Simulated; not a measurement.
# Quasiparticle gap of CF/CF/CF (chair multilayer), part 2 of 2

Wanted: the fundamental gap of CF/CF/CF (chair multilayer) with a many-body correction, and what it costs.

PBEsol, then G0W0 on it, plane waves, PAW. Known limits of the many-body steps: not at the basis limit; coarse mesh for a sheet.

So far: The starting structure; Relaxing the structure.

## Step 3: Bands along the symmetry lines

The cheap functional maps the bands first; the places of the edges decide which points the dearer methods must see.

This step: DFT, PBEsol, plane waves, PAW; PAW set soft_1.

The cell differs from the one that the last finished run ended in (c 57.600 → 53.100 Å).

input.yaml reads:

```yaml
crystal:
  lattice:
    - [2.5773547289, 0.0, 0.0]
    - [-1.2886773645, 2.2320546698, 0.0]
    - [0.0, 0.0, 53.1]
  atoms:
    - { symbol: C, position: [0.3333333333, 0.6666666667, 0.3942698938] }
    - { symbol: C, position: [0.6666666667, 0.3333333333, 0.3849806353] }
    - { symbol: F, position: [0.3333333333, 0.6666666667, 0.4199420461] }
    - { symbol: F, position: [0.6666666667, 0.3333333333, 0.3593025985] }
    - { symbol: C, position: [0.3333333333, 0.6666666667, 0.5046429822] }
    - { symbol: C, position: [0.6666666667, 0.3333333333, 0.4953570178] }
    - { symbol: F, position: [0.3333333333, 0.6666666667, 0.5303149179] }
    - { symbol: F, position: [0.6666666667, 0.3333333333, 0.4696850821] }
    - { symbol: C, position: [0.3333333333, 0.6666666667, 0.6150193647] }
    - { symbol: C, position: [0.6666666667, 0.3333333333, 0.6057301062] }
    - { symbol: F, position: [0.3333333333, 0.6666666667, 0.6406974015] }
    - { symbol: F, position: [0.6666666667, 0.3333333333, 0.5800579539] }
  periodic: [true, true, false]
kpoints:
  mp_grid: { grid: [9, 9, 1] }
  band_path:
    path:
      - [0, 0, 0]
      - [0.5, 0, 0]
      - [0.3333333333333, 0.3333333333333, 0]
      - [0, 0, 0]
    npoints: 10
hamiltonian:
  xc: pbesol
  pseudopotentials: { kind: paw, paw: { folder: soft_1 }, xc_functional: pbe }
scf:
  occupations: { method: fermi_dirac, width: 0.02 }
  n_extra_bands: 8
output:
  eigenvalues: true
  forces: true
  stress: true
  write_density: true
  write_potential: true
  elf: true
  volumetric_format: npy
```

The run is started by

```console
> dft run input.yaml --threads 8 --pin off --max-ram 17510MiB --backend cpu --events-out ev --progress --plain --runs-dir out
```

Numbers of over 12 decimals in the logs are rounded to 6 here.

The log of the run:

```text
[...]
Crystal: 12 atoms, lattice volume = 305.474 Å³
Basis set: ecut = 420 eV, 6099 PW (Γ), exchange–correlation on 36×36×720 points (8 copies of the dense FFT grid, shifted against one another)
Bands: 41, of which v1, the nominal top of the filled ones, is band 33 counted from 1 (32 counted from 0)
Symmetry: 12 space group operations
[...]
k-points: 12 of 81
[...]
SCF iter   1: F=—  HF=-6279.016927 eV  |F-HF|=—  |Δ(HF+E_count)|=         —  Δρ=7.17e-2  dr2=6.80e0  ethr=3.10e-3  ⟨swp⟩=11.7  Hψ=3276  notcnv=0
[...]
SCF iter   9: F=-6276.826784 eV  HF=-6276.826784 eV  |F-HF|=1.80e-9  |Δ(HF+E_count)|=   3.38e-8  Δρ=4.47e-6  dr2=2.96e-8  ethr=1.52e-10  ⟨swp⟩=28.7  Hψ=5912  notcnv=0
SCF 1 converged in 9 iterations: F = -6276.826784 eV  dr2 = 2.96e-8
[...]
NSCF: frozen V_eff on 31 k-points
WARN: The output density's exchange-correlation potential varies sharply where the density is thin. Do not read a vacuum level from v_tot or v_xc, or from such a field of the output density. On a cell that repeats whose density bears no net charge and no dipole along the vacuum's axis use v_es (v_loc + v_h of the components); under efield.dipole_correction with no amplitude use v_es + v_field, which holds any externa [...]
SCF converged after 9 iterations
Free energy (F): -6276.826784 eV
[...]
Internal energy: -6276.826784 eV  (E = F + TS)
E sigma→0 (E₀):  -6276.826784 eV
Fermi energy:    -6.101125 eV
[...]
--- Forces (eV/Å), atoms counted from 1 ---
  atom   1  C     -0.00000000     0.00000000    -0.01012332
  atom   2  C      0.00000000    -0.00000000    -0.01036653
  atom   3  F      0.00000000    -0.00000000    -0.00382112
  atom   4  F     -0.00000000     0.00000000    -0.01193699
  atom   5  C     -0.00000000     0.00000000    -0.00155515
  atom   6  C      0.00000000    -0.00000000     0.00155515
  atom   7  F      0.00000000    -0.00000000    -0.00182272
  atom   8  F     -0.00000000     0.00000000     0.00182272
  atom   9  C      0.00000000     0.00000000     0.01036653
  atom  10  C      0.00000000    -0.00000000     0.01012332
  atom  11  F      0.00000000    -0.00000000     0.01193699
  atom  12  F     -0.00000000     0.00000000     0.00382112
  max |Σ_I F_I| component: 5.20e-18 eV/Å
--- 2D stress c σ (N/m, compression-positive) ---
        1.709103       0.000000       0.000000
        0.000000       1.709103       0.000000
        0.000000       0.000000       0.000000
  P = ½ c Tr σ = 1.7091 N/m
--- Band table (eV; the first three rows and the last of 12) ---
  k-point 0: bands = [... 29 lower, -7.5731, -7.5731, -7.5689, -7.5689, -4.6647, -4.4742, -4.2569, -0.1534, ... 4 higher]
  k-point 1: bands = [... 29 lower, -8.3497, -7.8715, -7.8627, -7.8563, -4.0472, -3.8631, -3.6493, -0.0754 (-0.0756°), ... 4 higher]
  k-point 2: bands = [... 29 lower, -9.7628, -8.4066, -8.3927, -8.3813, -3.1115, -2.9883, -2.8494, 0.1432 (0.1432°), ... 4 higher]
  k-point 11: bands = [... 29 lower, -11.3274, -10.7846, -10.7255, -10.6710, 1.3706, 1.3706, 1.4148, 1.4148, ... 4 higher]
  ° read free of the cell's end (the report's vacuum.weakly_bound_levels)
```

Run time: 4.4 s. Hardware: 8 threads of Arm Neoverse V1, shared host; peak memory 0.98 GiB; 32 s of CPU time.

The column dr2 measures how far the density is from self-consistency, as an energy; F and HF (Harris–Foulkes) agree once it is small.

This step gave:

```yaml
filled_bands: 33
gap: 2.904 eV
valence_top_at: Γ
conduction_bottom_at: Γ
least_direct_gap: 2.904 eV
cell_height: 53.10 Å
thickness_between_outer_atoms: 14.94 Å
ionisation_potential_top_face: 7.569 eV
electron_affinity_top_face: 4.664 eV
```

The gap is direct, at Γ.

The electronic bands at the labelled points (eV, zero at the top of the highest nominally filled band):

```
  point  band 30  band 31  band 32  band 33  band 34  band 35  band 36  band 37
      Γ     0.00     0.00     0.00     0.00     2.90     3.09     3.31     7.42
halfway    -2.54    -0.96    -0.95    -0.93     4.64     4.74     4.86     7.81
      M    -3.70    -1.52    -1.50    -1.48     5.32     5.34     5.36     8.76
halfway    -3.81    -2.32    -2.29    -2.27     7.30     7.33     7.36     9.02
      K    -3.76    -3.22    -3.16    -3.10     8.94     8.94     8.98     8.98
halfway    -2.57    -1.62    -1.60    -1.57     5.49     5.60     5.73     8.83
      Γ     0.00     0.00     0.00     0.00     2.90     3.09     3.31     7.42
```

Valence density in the ca plane at fractional y = 0.333, with atoms of C and F within 0.2 Å of it. It is the smooth field of the valence electrons, not physical close to the nuclei.

Ten steps, logarithmic in the rise over the least value, from '0' (0 e/Å³) to '9' (12 e/Å³), each cell a mean:
```
00000000000000000024654454321210002565445432
00000000000000000037985555311100013798555531
00000000000000000037986555310000014898655531
00000000000000000026875555311110003687555531
00000000000000000014543454322220001454345432
00000000000000000001222244323431000122224432
00000000000000000001111234333431000111123433
00000000000000000002222344323321000222234432
```
Columns run along c (16.0 Å, from fractional 0.22 to 0.52 of the cell), rows up along a (2.6 Å). Atoms in or near the plane, at fractional coordinates: C at (0.38, 0.67), F at (0.36, 0.67), C at (0.50, 0.67), F at (0.47, 0.67).

ELF in the ca plane at fractional y = 0.333, with atoms of C and F within 0.2 Å of it. It is the smooth field of the valence electrons, not physical close to the nuclei.

Values, 5 rows by 16 columns, each cell a mean:
```
0.00 0.00 0.00 0.00 0.00 0.00 0.34 0.76 0.52 0.52 0.14 0.06 0.44 0.71 0.55 0.39
0.00 0.00 0.00 0.00 0.00 0.01 0.40 0.67 0.41 0.32 0.02 0.01 0.51 0.65 0.31 0.28
0.00 0.00 0.00 0.00 0.00 0.00 0.33 0.75 0.52 0.54 0.18 0.09 0.43 0.70 0.56 0.40
0.00 0.00 0.00 0.00 0.00 0.00 0.07 0.24 0.32 0.51 0.53 0.30 0.10 0.21 0.44 0.41
0.00 0.00 0.00 0.00 0.00 0.00 0.07 0.27 0.32 0.51 0.53 0.30 0.11 0.23 0.45 0.41
```
Columns run along c (16.0 Å, from fractional 0.22 to 0.52 of the cell), rows up along a (2.6 Å). Atoms in or near the plane, at fractional coordinates: C at (0.38, 0.67), F at (0.36, 0.67), C at (0.50, 0.67), F at (0.47, 0.67).

## Step 4: G0W0 on the 6×6×1 mesh

Now the one-shot GW correction: screening in the RPA, then the self-energy of the levels asked for. This step takes PAW set soft_1 files.

This step: G0W0 on PBEsol, plane waves, PAW; PAW set soft_1.

input.yaml, the sections that differ from step 3:

```yaml
kpoints:
  mp_grid: { grid: [6, 6, 1] }
scf:
  occupations: { method: fixed }
  convergence: { dr2_threshold: 1.0e-10 }
gw:
  n_empty_bands: 245
  ecut_chi: 50.0
  qp_bands: [v4, c4]
  qp_kpoints: band_edges
  screening: { model: contour_deformation }
# crystal, hamiltonian: as in step 3
# output: removed
```

The log of the run:

```text
[...]
Crystal: 12 atoms, lattice volume = 305.474 Å³
Basis set: ecut = 420 eV, 6099 PW (Γ)
Bands: 45, of which v1, the nominal top of the filled ones, is band 33 counted from 1 (32 counted from 0)
Symmetry: 12 space group operations
[...]
k-points: 7 of 36
[...]
SCF iter   1: F=—  HF=-6279.004869 eV  |F-HF|=—  |Δ(HF+E_count)|=         —  Δρ=7.17e-2  dr2=6.80e0  ethr=3.10e-3  ⟨swp⟩=6.6  Hψ=1670  notcnv=0  defer=62
[...]
SCF iter  12: F=-6276.811701 eV  HF=-6276.811701 eV  |F-HF|=2.62e-10  |Δ(HF+E_count)|=  1.24e-10  Δρ=1.11e-7  dr2=1.88e-11  ethr=1.00e-12  ⟨swp⟩=20.7  Hψ=2028  notcnv=0
SCF 1 converged in 12 iterations: F = -6276.811701 eV  dr2 = 1.88e-11
[...]
G₀W₀ screening: q 1/7
[... further progress lines ...]
SCF converged after 12 iterations
Free energy (F): -6276.811701 eV
[...]
Internal energy: -6276.811701 eV  (E = F + TS)
E sigma→0 (E₀):  -6276.811701 eV
Fermi energy:    -7.567612 eV
[...]
--- Band table (eV; the first three rows and the last of 7) ---
  k-point 0: bands = [... 29 lower, -7.5718, -7.5718, -7.5676, -7.5676, -4.6643, -4.4737, -4.2565, -0.1874 (-0.2014°?), ... 8 higher]
  k-point 1: bands = [... 29 lower, -9.0441, -8.1380, -8.1269, -8.1181, -3.5518, -3.3909, -3.2048, 0.0107 (0.0107°), ... 8 higher]
  k-point 2: bands = [... 29 lower, -11.0082, -8.8334, -8.8142, -8.7979, -2.5435, -2.4886, -2.4319, 0.6251, ... 8 higher]
  k-point 6: bands = [... 29 lower, -11.3272, -10.7844, -10.7252, -10.6708, 1.3717, 1.3717, 1.4159, 1.4159, ... 8 higher]
  ° read free of the cell's end (the report's vacuum.weakly_bound_levels)
  °? not known for the slab's own: over its row's bound_up_to_ev there, or no deeper under its free states than its continued_xc_part_ev in size
--- G₀W₀: contour deformation, 6 samples at zero and on the imaginary axis and 2 off it, 36 q-points, 245 empty bands' worth ---
  eigenvalues of the whole cell's RPA ε∞ on this k-mesh (on a slab, of 1 + 4πα/V) = 1.1904, 1.7266, 1.7266; static W/v taken at q = 0 is 0.632710
  bands read: the sum over 278 bands ends inside a degenerate multiplet in 1 slot, whose members it reads at an even weight; the widest, k=0: bands 278 to 279 (counted from 1) at 1/2 each
  gw.qp_kpoints: band_edges: 5 of 7 stored k-points solved, in 1 pass; an edge of the gap read off the rows below is read off those points alone
    valence top: of the k-points left out ik 4 came nearest to being solved in a further pass, in band 32 (counted from 1, as in the quasiparticle table): it holds the edge there only if its correction is more favourable than any solved in that band by at least 1.598 eV; those differ by 1.144 eV
    conduction bottom: of the k-points left out ik 4 came nearest to being solved in a further pass, in band 37 (counted from 1, as in the quasiparticle table): it holds the edge there only if its correction is more favourable than any solved in that band by at least 4.051 eV; those differ by 2.637 eV
  `?` marks the rows in doubt; gw_qp.tsv's column doubts and the gw_qp event give each row's grounds
    ik  band        ε_KS         Σx   Σc(E_QP)       V_xc       Z   E_QP_lin       E_QP  E_QP is
     0    30     -7.5718   -25.5973     3.3799   -21.0323  0.8335    -8.7690    -8.7569  root
     0    31     -7.5718   -25.5973     3.3799   -21.0323  0.8335    -8.7690    -8.7569  root
     0    32     -7.5676   -25.6173     3.4100   -21.0490  0.8334    -8.7373    -8.7259  root
     0    33     -7.5676   -25.6173     3.4100   -21.0490  0.8334    -8.7373    -8.7259  root
     0    34     -4.6643   -11.0502    -3.6203   -16.7136  0.8519    -2.5822    -2.6213  root
     0    35     -4.4737   -11.3165    -3.5996   -17.0617  0.8503    -2.2809    -2.3281  root
     0    36     -4.2565   -11.7466    -3.6827   -17.6290  0.8471    -2.0041    -2.0568  root
     0    37     -0.1874    -0.6892    -0.8914    -1.7439  0.9560    -0.0241    -0.0242  root
     1    30     -9.0441   -27.8252     4.2539   -21.8709  0.8226   -10.7769   -10.7446  root
     1    31     -8.1380   -26.8622     3.8307   -21.6265  0.8290    -9.5616    -9.5429  root
     1    32     -8.1269   -26.9007     3.7952   -21.6595  0.8290    -9.5931    -9.5728  root
     1    33     -8.1181   -26.9367     3.8310   -21.6908  0.8290    -9.5520    -9.5329  root
     1    34     -3.5518   -11.4700    -3.7331   -17.3837  0.8470    -1.3206    -1.3713  root
     1    35     -3.3909   -11.6272    -3.7255   -17.6248  0.8457    -1.0581    -1.1188  root
     1    36     -3.2048   -11.9363    -3.8183   -18.0704  0.8430    -0.8220    -0.8890  root
     1    37      0.0107    -9.4101    -3.9885   -15.6577  0.8446     2.3305     2.2697  root
     2    30    -11.0082   -29.2968     5.1872   -21.8980  0.8077   -13.2964   -13.2198  root
     2    31     -8.8334   -28.4837     4.3913   -22.3610  0.8231   -10.5978   -10.5648  root
     2    32     -8.8142   -28.5396     4.3578   -22.4109  0.8232   -10.6205   -10.5852  root
     2    33     -8.7979   -28.5917     4.3965   -22.4586  0.8232   -10.5676   -10.5345  root
     2    34     -2.5435   -10.3585    -3.9748   -16.5450  0.8442    -0.2766    -0.3318  root
     2    35     -2.4886   -10.3783    -3.9533   -16.5882  0.8439    -0.1716    -0.2321  root
     2    36     -2.4319   -10.4139    -3.9995   -16.6523  0.8433    -0.1342    -0.1930  root
     2    37      0.6251   -11.3590    -4.4884   -18.2276  0.8328     3.0822     3.0053  root
     3    30    -11.2660   -32.5282     6.0119   -24.0081  0.7986   -13.8892   -13.7741  root ?
     3    31     -9.0862   -28.9747     4.5796   -22.5579  0.8210   -10.9624   -10.9234  root
     3    32     -9.0639   -29.0358     4.5460   -22.6140  0.8211   -10.9812   -10.9397  root
     3    33     -9.0444   -29.0926     4.5849   -22.6676  0.8211   -10.9235   -10.8845  root
     3    34     -2.2451    -8.8775    -4.1172   -15.1018  0.8461    -0.0902    -0.1380  root
     3    35     -2.2252    -8.8846    -4.0853   -15.1140  0.8461    -0.0297    -0.0811  root
     3    36     -2.2072    -8.8978    -4.1171   -15.1326  0.8459    -0.0405    -0.0895  root
     3    37      1.1963   -10.9725    -4.6950   -18.1729  0.8304     3.7987     3.7017  root
     6    30    -11.3272   -30.6561     5.4845   -22.8505  0.8041   -13.7345   -13.6484  root
     6    31    -10.7844   -29.4548     5.2264   -21.9580  0.8082   -13.1353   -13.0547  root
     6    32    -10.7252   -29.6072     5.1985   -22.1064  0.8084   -13.1114   -13.0275  root
     6    33    -10.6708   -29.7513     5.2411   -22.2490  0.8086   -13.0101   -12.9319  root
     6    34      1.3717   -11.7961    -5.1285   -19.6962  0.8184     4.3178     4.1432  root ?
     6    35      1.3717   -11.7961    -5.1285   -19.6962  0.8184     4.3178     4.1432  root ?
     6    36      1.4159   -11.9089    -5.1246   -19.8340  0.8174     4.4158     4.2163  root ?
     6    37      1.4159   -11.9089    -5.1246   -19.8340  0.8174     4.4158     4.2163  root ?
```

It took 44 s on 8 threads; peak memory 2.3 GiB.

This step gave:

```yaml
bands_summed: 278
plane_waves_in_the_screening_matrix: 295
q_points_in_the_mesh: 36
g0w0_gap_on_the_mesh: 6.105 eV
k_of_the_valence_top: 0, 0, 0
k_of_the_conduction_bottom: 0, 0, 0
starting_gap_on_the_mesh: 2.903 eV
z_at_the_valence_top: 0.8334
z_at_the_conduction_bottom: 0.8519
least_direct_g0w0_gap_on_the_computed_points: 6.105 eV
```

The gap on the mesh goes from 2.90 eV to 6.10 eV, a correction of +3.20 eV. Between the two edge states, bare exchange in place of the xc potential would open the gap by 10.23 eV, and correlation takes back 7.03 eV.

Limits: finite bands, cutoff and mesh; coarse mesh for a sheet. v1 is the top filled band, c1 the lowest empty one. The levels before and after the correction (eV, zero at the valence-band top of each column):

```
           conduction bottom  valence top
Kohn-Sham               2.90         0.00
     G0W0               6.10         0.00
```

```
             level  occupation  energy (eV)
Kohn-Sham  Γ v4-v3           2       -0.004
Kohn-Sham  Γ v2-v1           2        0.000
Kohn-Sham     Γ c1           0        2.903
Kohn-Sham     Γ c2           0        3.094
Kohn-Sham     Γ c3           0        3.311
Kohn-Sham     Γ c4           0        7.380
     G0W0  Γ v4-v3           2       -0.031
     G0W0  Γ v2-v1           2        0.000
     G0W0     Γ c1           0        6.105
     G0W0     Γ c2           0        6.398
     G0W0     Γ c3           0        6.669
     G0W0     Γ c4           0        8.702
```

How the two edges are built up, in eV (the quasiparticle level is the starting level plus Σx plus Σc less Vxc):

```
 run               edge  start      Σx     Σc     Vxc     Z     QP
G0W0        valence top  -7.57  -25.62   3.41  -21.05  0.83  -8.73
G0W0  conduction bottom  -4.66  -11.05  -3.62  -16.71  0.85  -2.62
```

## Step 5: Summary of results

```yaml
pbesol_gap: 2.90 eV, direct
g0w0_gap_on_the_mesh: 6.10 eV, from k = Γ to k = Γ
gw_settings: 6×6×1 mesh, 245 empty bands, screening to 50 eV, PAW set soft_1 files
known_limits: not at the basis limit; coarse mesh for a sheet
```

**Reading.** The correction moves the gap on the mesh from 2.90 eV to 6.10 eV (+3.20 eV): the valence edge shifts by −1.16 eV and the conduction edge by +2.04 eV on the run's own scale; in a sheet such absolute shifts are far from their band limit. Z is 0.83 and 0.85 at the edges, as usual for well-defined quasiparticles. The GW step took 44 s, about 10 times the 4.4 s of the PBEsol step. The run is at finite bands, cutoff and mesh; with a second rung (135 bands and 28 eV gave 6.48 eV, 278 bands and 50 eV 6.10 eV), a line in one over the bands estimates the limit at 5.75 eV on this mesh. The mesh in the plane is coarse for a sheet; gap and any exciton binding can still move on denser ones.

[Paths, hosts, dates, memory and timing lines, banners, echoed tables and standing remarks are left out of the program output.]

[Logs are printed without paths, hosts, clocks, repeated set-up lines and the standing remarks that a program may print on its own settings, such as how far it seeks lower states.]

[Runs of the session that timed out or met a known fault of the program may be left out.]

[Cells called generated may have been cut or substituted from an entry of the Crystallography Open Database or the Materials Project.]

[Hosts, paths, dates, database ids (printed as entryN), source tags and the programs' standing remarks are cut or masked in the printed files.]
